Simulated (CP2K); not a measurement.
# Core excitations of cyclopentenone, part 2 of 2

Aim: the absorption lines of gas-phase cyclopentenone (O K edge), atom by atom, and how they depend on functional, basis and the core-level correction.

CP2K 2026.2; core excitations of cyclopentenone by linear-response TDDFT with core-valence separation.

So far. Step 4 (GW2X correction, O K edge): Against PBEh(45%) in aug-cc-pVDZ, the leading line moves by +4.64 eV, to 531.05 eV. Step 5 (Another functional, O K edge): Against PBEh(45%) in aug-cc-pVDZ, the leading line moves by -18.32 eV, to 508.09 eV; the strength of O1's goes from 0.0398 to 0.0160. The next line of O1 over the strength cut lies 2.06 eV higher, against 5.64.

### Step 6. Another basis, O K edge

Level of this step: core excitations by linear-response TDDFT with core-valence separation, all-electron GAPW, PBEh(45%) (CP2K).

Changed: basis from aug-cc-pVDZ to pc-2.

run.inp

```
&GLOBAL
  PROJECT mol
  RUN_TYPE ENERGY
  PRINT_LEVEL LOW
  PREFERRED_DIAG_LIBRARY SCALAPACK
&END GLOBAL
&FORCE_EVAL
  &DFT
    BASIS_SET_FILE_NAME EMSL_BASIS_SETS
    POTENTIAL_FILE_NAME POTENTIAL
    AUTO_BASIS RI_XAS MEDIUM
    CHARGE 0
    &MGRID
      CUTOFF 300
      REL_CUTOFF 50
      NGRIDS 5
    &END MGRID
    &QS
      METHOD GAPW
    &END QS
    &POISSON
      PERIODIC NONE
      PSOLVER WAVELET
    &END POISSON
    &SCF
      SCF_GUESS ATOMIC
      EPS_SCF 1.0E-07
      MAX_SCF 60
    &END SCF
    &XC
      &XC_FUNCTIONAL
        &HYB_GGA_XC_PBEH
          _BETA 0.45
        &END HYB_GGA_XC_PBEH
      &END XC_FUNCTIONAL
      &HF
        FRACTION 0.45
        &MEMORY
          MAX_MEMORY 6000
        &END MEMORY
      &END HF
    &END XC
    &XAS_TDP
      &DONOR_STATES
        DEFINE_EXCITED BY_INDEX
        ATOM_LIST 1
        STATE_TYPES 1s
        N_SEARCH 6
        LOCALIZE
      &END DONOR_STATES
      TAMM_DANCOFF T
      N_EXCITED 30
      GRID O 150 200
      &KERNEL
        RI_REGION 3
        &XC_FUNCTIONAL
          &HYB_GGA_XC_PBEH
            _BETA 0.45
          &END HYB_GGA_XC_PBEH
        &END XC_FUNCTIONAL
        &EXACT_EXCHANGE
          FRACTION 0.45
        &END EXACT_EXCHANGE
      &END KERNEL
    &END XAS_TDP
    &LOCALIZE
    &END LOCALIZE
  &END DFT
  &SUBSYS
    &CELL
      ABC 13 13 13
      PERIODIC NONE
    &END CELL
    &TOPOLOGY
      &CENTER_COORDINATES
      &END CENTER_COORDINATES
    &END TOPOLOGY
    &COORD
      O     2.453652    0.341269   -0.620586
      C     1.261687    0.259623   -0.338046
      C     0.517814   -1.022830    0.076216
      C    -0.935241   -0.588684    0.332686
      C    -0.937041    0.889422    0.044887
      C     0.269466    1.358065   -0.326483
      H     0.610319   -1.763200   -0.729747
      H     1.004836   -1.456195    0.959618
      H    -1.264564   -0.783936    1.365197
      H    -1.658828   -1.109482   -0.313818
      H    -1.841624    1.491889    0.136179
      H     0.519524    2.384059   -0.586102
    &END COORD
    &KIND O
      BASIS_SET pc-2
      POTENTIAL ALL
    &END KIND
    &KIND C
      BASIS_SET pc-2
      POTENTIAL ALL
    &END KIND
    &KIND H
      BASIS_SET pc-2
      POTENTIAL ALL
    &END KIND
  &END SUBSYS
&END FORCE_EVAL
```

Run with:

```
$ OMP_NUM_THREADS=2 cp2k.psmp -i run.inp -o run.out
```

Numbers of over 12 decimals in the logs are rounded to 6 here.

What it wrote:

```text
 [... SCF ...]
 Total energy:                                              -269.158296
 [...]
  # Start of calculations for donor state of type 1s for atom   1 of kind O
    The following localized MO(s) have been associated with the donor state(s)
    based on the overlap with the components of a minimal STO basis:
                                             Spin   MO index     overlap(sum)
                                                1          1          0.99913
    The next best overlap for spin 1 is 0.00000 for MO with index    1
    Mulliken population analysis retricted to the associated MO(s) yields:
                                                  Spin  MO index     charge
                                                     1         1      1.000
    Calculations done:
    First singlet XAS excitation energy (eV):                525.797566
  !===========================================================================!
  !     End of TDDFPT driven X-rays absorption spectroscopy calculations      !
  !===========================================================================!
 ENERGY| Total FORCE_EVAL ( QS ) energy [hartree]           -269.158296
```

Wall time 99 s (2 threads of Arm Neoverse V2, shared host); peak memory 3.3 GiB; 3 min of CPU time.

Against PBEh(45%) in aug-cc-pVDZ, the leading line moves by -0.61 eV, to 525.80 eV; the strength of O1's goes from 0.0398 to 0.0419. The next line of O1 over the strength cut lies 5.27 eV higher, against 5.64.

```tsv
atom	energy (eV)	states	strength, one atom
O1 (bonded to C)	525.80	1	0.0419
	531.07	1	0.0017
	532.41	1	0.0019
	533.98	1	0.0019
```

### Step 7. Scalar relativity, O K edge

Changed: relativity from none to ZORA.

run.inp

```
&GLOBAL
  PROJECT mol
  RUN_TYPE ENERGY
  PRINT_LEVEL LOW
  PREFERRED_DIAG_LIBRARY SCALAPACK
&END GLOBAL
&FORCE_EVAL
  &DFT
    BASIS_SET_FILE_NAME EMSL_BASIS_SETS
    POTENTIAL_FILE_NAME POTENTIAL
    AUTO_BASIS RI_XAS MEDIUM
    CHARGE 0
    &MGRID
      CUTOFF 300
      REL_CUTOFF 50
      NGRIDS 5
    &END MGRID
    &QS
      METHOD GAPW
    &END QS
    &POISSON
      PERIODIC NONE
      PSOLVER WAVELET
    &END POISSON
    &SCF
      SCF_GUESS ATOMIC
      EPS_SCF 1.0E-07
      MAX_SCF 60
    &END SCF
    &RELATIVISTIC
      METHOD ZORA
      ZORA_TYPE MP
      TRANSFORMATION ATOM
    &END RELATIVISTIC
    &XC
      &XC_FUNCTIONAL
        &HYB_GGA_XC_PBEH
          _BETA 0.45
        &END HYB_GGA_XC_PBEH
      &END XC_FUNCTIONAL
      &HF
        FRACTION 0.45
        &MEMORY
          MAX_MEMORY 6000
        &END MEMORY
      &END HF
    &END XC
    &XAS_TDP
      &DONOR_STATES
        DEFINE_EXCITED BY_INDEX
        ATOM_LIST 1
        STATE_TYPES 1s
        N_SEARCH 6
        LOCALIZE
      &END DONOR_STATES
      TAMM_DANCOFF T
      N_EXCITED 30
      GRID O 150 200
      &KERNEL
        RI_REGION 3
        &XC_FUNCTIONAL
          &HYB_GGA_XC_PBEH
            _BETA 0.45
          &END HYB_GGA_XC_PBEH
        &END XC_FUNCTIONAL
        &EXACT_EXCHANGE
          FRACTION 0.45
        &END EXACT_EXCHANGE
      &END KERNEL
    &END XAS_TDP
    &LOCALIZE
    &END LOCALIZE
  &END DFT
  &SUBSYS
    &CELL
      ABC 13 13 13
      PERIODIC NONE
    &END CELL
    &TOPOLOGY
      &CENTER_COORDINATES
      &END CENTER_COORDINATES
    &END TOPOLOGY
    &COORD
      O     2.453652    0.341269   -0.620586
      C     1.261687    0.259623   -0.338046
      C     0.517814   -1.022830    0.076216
      C    -0.935241   -0.588684    0.332686
      C    -0.937041    0.889422    0.044887
      C     0.269466    1.358065   -0.326483
      H     0.610319   -1.763200   -0.729747
      H     1.004836   -1.456195    0.959618
      H    -1.264564   -0.783936    1.365197
      H    -1.658828   -1.109482   -0.313818
      H    -1.841624    1.491889    0.136179
      H     0.519524    2.384059   -0.586102
    &END COORD
    &KIND O
      BASIS_SET aug-cc-pVDZ
      POTENTIAL ALL
    &END KIND
    &KIND C
      BASIS_SET aug-cc-pVDZ
      POTENTIAL ALL
    &END KIND
    &KIND H
      BASIS_SET aug-cc-pVDZ
      POTENTIAL ALL
    &END KIND
  &END SUBSYS
&END FORCE_EVAL
```

What it wrote:

```text
 [... SCF ...]
 Total energy:                                              -269.270254
 [...]
  # Start of calculations for donor state of type 1s for atom   1 of kind O
    The following localized MO(s) have been associated with the donor state(s)
    based on the overlap with the components of a minimal STO basis:
                                             Spin   MO index     overlap(sum)
                                                1          1          0.99318
    The next best overlap for spin 1 is 0.00000 for MO with index    1
    Mulliken population analysis retricted to the associated MO(s) yields:
                                                  Spin  MO index     charge
                                                     1         1      0.993
    Calculations done:
    First singlet XAS excitation energy (eV):                527.359699
  !===========================================================================!
  !     End of TDDFPT driven X-rays absorption spectroscopy calculations      !
  !===========================================================================!
 ENERGY| Total FORCE_EVAL ( QS ) energy [hartree]           -269.270254
```

Run time: 71 s. Hardware: 2 threads; peak memory 1.9 GiB.

Against PBEh(45%) in aug-cc-pVDZ, the leading line moves by +0.95 eV, to 527.36 eV.

### Step 8. The O K edge level by level

```tsv
level	exact exchange (%)	O1 (eV)
PBE	0	508.09
PBEh(45%)	45	526.41
PBEh(45%) + GW2X	45	531.05
```

Leading lines.

### Step 9. Outcome

```yaml
o_1s_ionisation_energy_pbeh_45_gw2x: O1 537.20 eV
o_k_edge_leading_lines_pbeh_45_gw2x: O1 531.05 eV
```

**Reading.** ZORA raises the O K line by 0.95 eV in this basis. At the O K edge the leading line of O1 moves from 508.1 eV (PBE) to 526.4 eV (PBEh(45%)); with GW2X it lies at 531.0 eV (PBEh(45%)). Lines are vertical, at one geometry, with no vibrational structure. GW2X ionisation energies and lines can be off by 1 to 2 eV either way, and a good line position may hide errors that cancel. These values hold no scalar relativity, about 0.4 eV for O 1s. Rydberg lines, and the discretised continuum above threshold, depend on the basis and the box.

[Banner, clock and machine lines of the logs are left out without a mark of their own.]

[Logs are printed without paths, hosts, clocks, repeated set-up lines and the standing remarks that a program may print on its own settings, such as how far it seeks lower states.]

[Hosts, paths, dates, database ids (printed as entryN), source tags and the programs' standing remarks are cut or masked in the printed files.]
